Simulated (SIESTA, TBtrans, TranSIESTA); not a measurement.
# Green-function transport: C6 chain between two Fe chains, part 4 of 5

Which level of theory is enough for the transmission of C6 chain between two Fe chains? The current runs along the third cell vector; the first and last atoms are layers of the leads.

SIESTA 5.4.2, TranSIESTA 5.4.2 and TBtrans 5.4.2; PBE, numerical atomic orbitals (DZP), PseudoDojo norm-conserving files converted to PSML; other levels are named step by step (the session's first sound run).

So far, conductance (G₀): step 4 (transmission at zero bias, case PBE, DZP) 0.755; step 6 (case basis SZ) 0.918; step 8 (LDA PseudoDojo norm-conserving, case functional LDA) 0.866.

### 9. Self-consistent junction, 0 V, case periodic cell

This step: PBE, numerical atomic orbitals (DZP), PseudoDojo norm-conserving files converted to PSML; periodic run of the junction (SIESTA 5.4.2).

Changed here: periodic cell. A periodic run needs no contour and no self-energies in its cycle; at zero bias it agrees with the open one where the leads screen well.

DEV.fdf reads:

```
SystemLabel DEV
NumberOfAtoms 18
NumberOfSpecies 2
%block ChemicalSpeciesLabel
  1 26 Fe
  2 6 C
%endblock ChemicalSpeciesLabel
LatticeConstant 1.0 Ang
%block LatticeVectors
  9.000000 0.000000 0.000000
  0.000000 9.000000 0.000000
  0.000000 0.000000 34.640400
%endblock LatticeVectors
AtomicCoordinatesFormat Ang
%block AtomicCoordinatesAndAtomicSpecies
  4.500000 4.500000 1.130000 1
  4.500000 4.500000 3.390000 1
  4.500000 4.500000 5.650000 1
  4.500000 4.500000 7.910000 1
  4.500000 4.500000 10.170000 1
  4.500000 4.500000 12.430000 1
  4.500000 4.500000 14.135200 2
  4.500000 4.500000 15.365200 2
  4.500000 4.500000 16.705200 2
  4.500000 4.500000 17.935200 2
  4.500000 4.500000 19.275200 2
  4.500000 4.500000 20.505200 2
  4.500000 4.500000 22.210400 1
  4.500000 4.500000 24.470400 1
  4.500000 4.500000 26.730400 1
  4.500000 4.500000 28.990400 1
  4.500000 4.500000 31.250400 1
  4.500000 4.500000 33.510400 1
%endblock AtomicCoordinatesAndAtomicSpecies
%block DM.InitSpin
  1 3.00
  2 3.00
  3 3.00
  4 3.00
  5 3.00
  6 3.00
  13 3.00
  14 3.00
  15 3.00
  16 3.00
  17 3.00
  18 3.00
%endblock DM.InitSpin
XC.Functional GGA
XC.Authors PBE
PAO.BasisSize DZP
PAO.EnergyShift 0.01 Ry
PAO.SplitNorm 0.15
Mesh.Cutoff 300 Ry
ElectronicTemperature 300 K
Spin polarized
MaxSCFIterations 200
SCF.MustConverge true
SCF.DM.Tolerance 0.0001
SCF.H.Tolerance 0.001 eV
SCF.Mixer.Method Pulay
SCF.Mixer.Weight 0.05
SCF.Mixer.History 10
WriteMullikenPop 1
%block kgrid.MonkhorstPack
  1 0 0 0.0
  0 1 0 0.0
  0 0 5 0.0
%endblock kgrid.MonkhorstPack
%block TS.Elecs
  Left
  Right
%endblock TS.Elecs
%block TS.Elec.Left
  HS ELEC.TSHS
  chemical-potential Left
  semi-inf-direction -A3
  electrode-position 1
  bulk true
  Eta 0.0001 eV
  Out-of-core true
  tbt.Out-of-core false
%endblock TS.Elec.Left
%block TS.Elec.Right
  HS ELEC.TSHS
  chemical-potential Right
  semi-inf-direction +A3
  electrode-position end -1
  bulk true
  Eta 0.0001 eV
  Out-of-core true
  tbt.Out-of-core false
%endblock TS.Elec.Right
%block TS.ChemPots
  Left
  Right
%endblock TS.ChemPots
%block TS.ChemPot.Left
  mu V/2
  contour.eq
    begin
      C-Left
      T-Left
    end
%endblock TS.ChemPot.Left
%block TS.Contour.C-Left
  part circle
  from -110.0 eV + V/2 to -10 kT + V/2
  points 40
  method g-legendre
%endblock TS.Contour.C-Left
%block TS.Contour.T-Left
  part tail
  from prev to inf
  points 10
  method g-fermi
%endblock TS.Contour.T-Left
%block TS.ChemPot.Right
  mu -V/2
  contour.eq
    begin
      C-Right
      T-Right
    end
%endblock TS.ChemPot.Right
%block TS.Contour.C-Right
  part circle
  from -110.0 eV - V/2 to -10 kT - V/2
  points 40
  method g-legendre
%endblock TS.Contour.C-Right
%block TS.Contour.T-Right
  part tail
  from prev to inf
  points 10
  method g-fermi
%endblock TS.Contour.T-Right
TS.Elecs.Neglect.Principal true
TS.Contours.Eq.Pole 2.5 eV
%block TS.Contours.nEq
  neq
%endblock TS.Contours.nEq
%block TS.Contour.nEq.neq
  part line
  from -|V|/2 - 5 kT to |V|/2 + 5 kT
  delta 0.02 eV
  method mid-rule
%endblock TS.Contour.nEq.neq
SaveElectrostaticPotential true
DM.UseSaveDM true
SolutionMethod diagon
TS.HS.Save true
```

Command:

```console
$ OMP_NUM_THREADS=1 mpirun -n 4 siesta DEV.fdf > periodic.scf0.out
```

Log:

```text
[...]
initatomlists: Number of atoms, orbitals, and projectors:     18   306   264
siesta: k-grid: Number of k-points = 3
Attempting to read DM from file... Failed...
InitMesh: MESH = 96 x 96 x 384 = 3538944
[...]
iscf     Eharris(eV)        E_KS(eV)     FreeEng(eV)     dDmax    Ef(eV) dHmax(eV)
[...]
scf:   40   -41838.580008   -41838.580036   -41838.632972  0.000933 -3.357453  0.000636
   scf:   41   -41838.580012   -41838.580023   -41838.632974  0.000694 -3.357414  0.000603
   scf:   42   -41838.580022   -41838.580022   -41838.632974  0.000130 -3.357423  0.000590
   scf:   43   -41838.580035   -41838.580029   -41838.632974  0.000062 -3.357441  0.000520
[...]
SCF Convergence by DM+H criterion
max |DM_out - DM_in|         :     0.0000618185
max |H_out - H_in|      (eV) :     0.0005197913
SCF cycle converged after 43 iterations
siesta:         Total =  -41838.580029
siesta:         Fermi =      -3.357441
dhscf: Vacuum level (max, mean) =    1.148560    0.067054 eV
Job completed
```

Run time: 58 s. Hardware: 4 MPI ranks of Arm Neoverse V1, shared host; peak memory 1.3 GiB.

Mulliken moment by atom:

```csv
atom,Mulliken moment (μB)
Fe1,3.41
Fe2,3.41
Fe3,3.43
Fe4,3.42
Fe5,3.45
Fe6,3.42
C7,-0.01
C8,0.08
C9,0.04
C10,0.04
C11,0.08
C12,-0.01
Fe13,3.42
Fe14,3.45
Fe15,3.42
Fe16,3.43
Fe17,3.41
Fe18,3.41
```

The largest force on an atom between the electrode layers is 4.2 eV/Å, so this geometry lies far from its minimum at this level.

### 10. Transmission at zero bias, case periodic cell

This step: PBE, numerical atomic orbitals (DZP), PseudoDojo norm-conserving files converted to PSML; Hamiltonian of the periodic cell between leads' self-energies (TBtrans 5.4.2).

TBT.fdf reads:

```
TS.Voltage 0 eV
TBT.HS DEV.TSHS
%block TBT.k
  1 0 0 0.0
  0 1 0 0.0
  0 0 1 0.0
%endblock TBT.k
%block TBT.Contour.line
  from -2.0125 eV to 2.0125 eV
  delta 0.025 eV
  method mid-rule
%endblock TBT.Contour.line
TBT.T.Bulk true
TBT.DOS.Gf true
TBT.T.Eig 3
TBT.Elecs.Eta 0.0001 eV
TBT.DOS.A true
TBT.Current.Orb true
%include DEV.fdf
```

Command:

```console
$ OMP_NUM_THREADS=1 mpirun -n 4 tbtrans TBT.fdf > periodic.tbt0.out
```

Log:

```text
[set-up: chosen lines alone; mixer, timer, moment and ruler lines and repeats of a warning are left out throughout]
                           *  WELCOME TO TBtrans  *
reinit: Reading from file TBT.fdf
reinit: System Label: DEV
tbt: Number of transport k-points = 1
tbt: Electronic temperature (reference)             =  300.0000 K
tbt: No applied bias
tbt:           >> Electrodes <<
tbt: >> Left
tbt:   Chemical shift                               =    0.000000 eV
tbt:   Electronic temperature                       =  300.000000 K
[...]
Left principal cell is perfect!
 Right principal cell is perfect!
Region (10): [A]-device
  [ 5 -- 14 ]
  [ 1 -- 4 ]
  [ 5 -- 7 ]
  [ 15 -- 18 ]
  [ 12 -- 14 ]
Region (4): [TRI] device region
tbt: [memory] sum of electrode and sparse: 1.302 MB
tbt: Estimated file size of DEV.TBT_UP.nc: 8.387 MB
[...]
Currents (ensure entire Fermi function window):
Left -> Right, V [V] / I [A]:  0.00000     V /  0.00000     A
Left -> Right, V [V] / P [W]:  0.00000     V /  0.00000     W
[...]
tbt: Estimated file size of DEV.TBT_DN.nc: 8.387 MB
[...]
Currents (ensure entire Fermi function window):
Left -> Right, V [V] / I [A]:  0.00000     V /  0.00000     A
Left -> Right, V [V] / P [W]:  0.00000     V /  0.00000     W
```

The job ended after 5.2 s (4 MPI ranks; peak memory 0.2 GiB).

Each spin. Table of transmission by energy, zero at the Fermi level:

```csv
energy (eV),up,down
-2.000,1.38,7.7e-6
-1.800,0.851,6.7e-6
-1.600,0.471,5.8e-6
-1.400,0.148,5.0e-6
-1.200,8.1e-5,1.3e-5
-1.000,4.5e-5,1.98
-0.800,3.1e-5,2.00
-0.600,2.4e-5,1.99
-0.400,2.0e-5,1.90
-0.200,1.7e-5,1.72
0.000,1.5e-5,1.50
0.200,1.4e-5,1.32
0.400,1.2e-5,1.18
0.600,1.2e-5,1.07
0.800,1.1e-5,0.986
1.000,0.0412,0.920
1.200,0.367,0.879
1.400,0.842,0.863
1.600,1.42,7.0e-5
1.800,1.85,0.895
2.000,2.00,1.14
```

The conductance is 0.753 G0, within 0.5 % of that of the case PBE, DZP. The largest eigenchannels at the Fermi level pass 0.75 and 0.75. By hand: Mott's formula S = −(π²k²T/3e) d ln T/dE has the factor 7.33 µV/K × eV at 300 K; T(−0.05 eV) = 1.556 and T(+0.05 eV) = 1.455 give a slope of -0.671 per eV and S ≈ 4.92 µV/K, against 4.90 from the full integral.

### 11. The junction at zero bias, case two zetas on s and p semicore shells

This step: PBE, numerical atomic orbitals (DZP), PseudoDojo norm-conserving files converted to PSML; open system by non-equilibrium Green functions (TranSIESTA 5.4.2).

Changed here: two zetas on s and p semicore shells. A second zeta on the semicore shells lowers the energy and can shift d bands. The electrode was run again at this level first.

DEV.fdf, as its differences from that of step 9:

```diff
@@ -58,4 +58,6 @@
 SCF.MustConverge true
-SCF.DM.Tolerance 0.0001
-SCF.H.Tolerance 0.001 eV
+SCF.DM.Tolerance 0.002
+SCF.H.Tolerance 0.03 eV
+TS.SCF.DM.Tolerance 0.0001
+TS.SCF.H.Tolerance 2.205e-04 Ry
 SCF.Mixer.Method Pulay
@@ -64,2 +66,13 @@
 WriteMullikenPop 1
+%block PAO.Basis
+Fe 4
+  n=3 0 2
+    0.0 0.0
+  n=4 0 2 P 1
+    0.0 0.0
+  n=3 1 2
+    0.0 0.0
+  n=3 2 2
+    0.0 0.0
+%endblock PAO.Basis
 %block kgrid.MonkhorstPack
@@ -150,3 +163,5 @@
 DM.UseSaveDM true
-SolutionMethod diagon
-TS.HS.Save true
+SolutionMethod transiesta
+TS.Voltage 0 eV
+TS.SCF.dQ.Converge false
+TS.Contours.nEq.Eta 0.005 eV
```

Command:

```console
$ OMP_NUM_THREADS=1 mpirun -n 4 siesta DEV.fdf > semicore.scf0.out
```

Log:

```text
[...]
initatomlists: Number of atoms, orbitals, and projectors:     18   354   264
siesta: k-grid: Number of k-points = 3
ts: Voltage                                         =    0.0000 Volts
Attempting to read DM, EDM from TSDE file... Failed...
Attempting to read DM from file... Failed...
InitMesh: MESH = 96 x 96 x 384 = 3538944
[...]
iscf     Eharris(eV)        E_KS(eV)     FreeEng(eV)     dDmax    Ef(eV) dHmax(eV)
[...]
ts-scf:   29   -52942.332629   -52942.326890   -52942.326890  0.000746 -2.991211  0.001303
[...]
ts-q:    87.586    63.436     0.485    63.436     0.485 -0.187E-01  0.417E+02
ts-scf:   32   -52942.324295   -52942.323623   -52942.323623  0.000050 -2.991211  0.000312
[...]
SCF Convergence by DM+H criterion
max |DM_out - DM_in|         :     0.0000499083
max |H_out - H_in|      (eV) :     0.0003120567
     Q(TS) - Q(dev)          :    -0.0187399089
SCF cycle converged after 32 iterations
Total charge                  [Q]  :    128.86347     87.11779    215.98126
Excess charge                [dQ]  : -1.87399E-02
siesta:         Total =  -41840.469731
siesta:         Fermi =      -2.991211
dhscf: Vacuum level (max, mean) =    1.522673    0.436862 eV
Job completed
```

Run time: 65 s. Hardware: 4 MPI ranks; peak memory 1.3 GiB.

Mulliken moment by atom:

```csv
atom,Mulliken moment (μB)
Fe1,3.44
Fe2,3.44
Fe3,3.46
Fe4,3.50
Fe5,3.53
Fe6,3.39
C7,-0.02
C8,0.09
C9,0.04
C10,0.04
C11,0.09
C12,-0.02
Fe13,3.39
Fe14,3.53
Fe15,3.50
Fe16,3.46
Fe17,3.44
Fe18,3.44
```

The open region is not held to a fixed charge; it ends 0.019 electron under neutrality, which is small. The largest force on an atom between the electrode layers and over 3 Å from them is 4.2 eV/Å, so this geometry lies far from its minimum at this level.

### 12. Transmission at zero bias, case two zetas on s and p semicore shells

This step: PBE, numerical atomic orbitals (DZP), PseudoDojo norm-conserving files converted to PSML; open system by non-equilibrium Green functions (TBtrans 5.4.2).

TBT.fdf, as its differences from that of step 10:

```diff
@@ -1,3 +1,2 @@
 TS.Voltage 0 eV
-TBT.HS DEV.TSHS
 %block TBT.k
```

Command:

```console
$ OMP_NUM_THREADS=1 mpirun -n 4 tbtrans TBT.fdf > semicore.tbt0.out
```

Log:

```text
[set-up: chosen lines alone; mixer, timer, moment and ruler lines and repeats of a warning are left out throughout]
                           *  WELCOME TO TBtrans  *
reinit: Reading from file TBT.fdf
reinit: System Label: DEV
tbt: Number of transport k-points = 1
tbt: Electronic temperature (reference)             =  300.0000 K
tbt: No applied bias
tbt:           >> Electrodes <<
tbt: >> Left
tbt:   Chemical shift                               =    0.000000 eV
tbt:   Electronic temperature                       =  300.000000 K
[...]
Left principal cell is perfect!
 Right principal cell is perfect!
Region (10): [A]-device
  [ 5 -- 14 ]
  [ 1 -- 4 ]
  [ 5 -- 7 ]
  [ 15 -- 18 ]
  [ 12 -- 14 ]
Region (4): [TRI] device region
tbt: [memory] sum of electrode and sparse: 1.569 MB
tbt: Estimated file size of DEV.TBT_UP.nc: 9.302 MB
[...]
Currents (ensure entire Fermi function window):
Left -> Right, V [V] / I [A]:  0.00000     V /  0.00000     A
Left -> Right, V [V] / P [W]:  0.00000     V /  0.00000     W
[...]
tbt: Estimated file size of DEV.TBT_DN.nc: 9.302 MB
[...]
Currents (ensure entire Fermi function window):
Left -> Right, V [V] / I [A]:  0.00000     V /  0.00000     A
Left -> Right, V [V] / P [W]:  0.00000     V /  0.00000     W
```

The job ended after 8.2 s (4 MPI ranks; peak memory 0.21 GiB).

Each spin. Transmission against energy, zero at the Fermi level:

```csv
energy (eV),up,down
-2.000,1.37,8.1e-6
-1.900,1.08,7.6e-6
-1.800,0.833,7.1e-6
-1.700,0.632,6.6e-6
-1.600,0.463,6.0e-6
-1.500,0.310,5.5e-6
-1.400,0.153,5.0e-6
-1.300,1.2e-4,4.5e-6
-1.200,7.7e-5,6.4e-6
-1.100,5.6e-5,1.94
-1.000,4.5e-5,2.00
-0.900,3.7e-5,2.00
-0.800,3.2e-5,1.99
-0.700,2.8e-5,1.97
-0.600,2.5e-5,1.94
-0.500,2.3e-5,1.88
-0.400,2.1e-5,1.80
-0.300,2.0e-5,1.72
-0.200,1.8e-5,1.64
-0.100,1.7e-5,1.57
0.000,1.7e-5,1.51
0.100,1.6e-5,1.45
0.200,1.5e-5,1.40
0.300,1.4e-5,1.35
0.400,1.4e-5,1.30
0.500,1.3e-5,1.25
0.600,1.3e-5,1.19
0.700,1.2e-5,1.13
0.800,1.2e-5,1.07
0.900,1.1e-5,1.02
1.000,0.0505,0.965
1.100,0.240,0.919
1.200,0.436,0.884
1.300,0.645,0.858
1.400,0.872,0.836
1.500,1.11,0.692
1.600,1.36,5.4e-5
1.700,1.59,0.440
1.800,1.78,0.814
1.900,1.91,0.962
2.000,1.98,1.10
```

The conductance is 0.754 G0, within 0.5 % of that of the case PBE, DZP. The largest eigenchannels at the Fermi level pass 0.75 and 0.75.

### 13. Levels compared

This step: transmission of one junction over levels of basis, functional and code, with cost (SIESTA post-processed).

The levels are set side by side. They share one geometry, unless a row names other leads, so they differ by the settings that each row names.

Times from shared hosts. Ladder, by row:

```csv
level,program,"T at E_F, sum over listed spins",conductance (G0),r.m.s. of T(E) from the first row,"core-minutes, all zero-bias steps"
"PBE, DZP",TBtrans,1.509,0.755,0,3.46
basis SZ,TBtrans,1.837,0.9177,0.9553,6.14
functional LDA,TBtrans,1.734,0.8664,0.445,3.1
periodic cell,TBtrans,1.505,0.7527,0.05375,4.57
two zetas on s and p semicore shells,TBtrans,1.508,0.7545,0.07019,5.22
```

1e-10 stands for smaller values and for energies where a level's lead has no channel. Table of transmission by energy, zero at the Fermi level:

```csv
energy (eV),"PBE, DZP",basis SZ,functional LDA,periodic cell,two zetas on s and p semicore shells
-2.000,1.40,1.12,1.74,1.38,1.37
-1.800,0.855,0.656,1.34,0.851,0.833
-1.600,0.465,0.329,0.942,0.471,0.463
-1.400,0.144,2.2e-6,0.600,0.148,0.153
-1.200,1.0e-4,2.3e-6,0.214,9.3e-5,8.3e-5
-1.050,1.98,1.82,1.97,1.95,1.98
-1.000,1.99,1.84,1.85,1.98,2.00
-0.875,2.00,1.87,1.86,2.00,2.00
-0.800,2.00,1.90,1.88,2.00,1.99
-0.750,1.99,1.92,1.89,2.00,1.99
-0.600,1.96,1.97,1.91,1.99,1.94
-0.400,1.86,2.00,1.90,1.90,1.80
-0.200,1.69,1.96,1.84,1.72,1.64
0.000,1.51,1.84,1.73,1.50,1.51
0.200,1.35,1.66,1.59,1.32,1.40
0.400,1.22,1.46,1.43,1.18,1.30
0.600,1.10,1.23,1.28,1.07,1.19
0.800,1.01,1.01,1.14,0.986,1.07
1.000,0.971,0.788,1.03,0.961,1.02
1.200,1.24,0.583,1.12,1.25,1.32
1.400,1.69,0.393,1.58,1.70,1.71
1.500,1.86,0.302,1.89,1.88,1.81
1.600,1.37,0.210,2.24,1.42,1.36
1.650,1.51,0.163,2.38,1.55,1.48
1.800,2.71,0.00831,2.47,2.75,2.59
2.000,3.14,1.6e-5,3.10,3.14,3.08
```

[end of part 4 of 5]

[Logs are printed without paths, hosts, clocks, repeated set-up lines and the standing remarks that a program may print on its own settings, such as how far it seeks lower states.]

[Hosts, paths, dates, database ids (printed as entryN), source tags and the programs' standing remarks are cut or masked in the printed files.]

[The hand estimate by Mott's formula is printed only where it lies within 25 % of the full integral.]
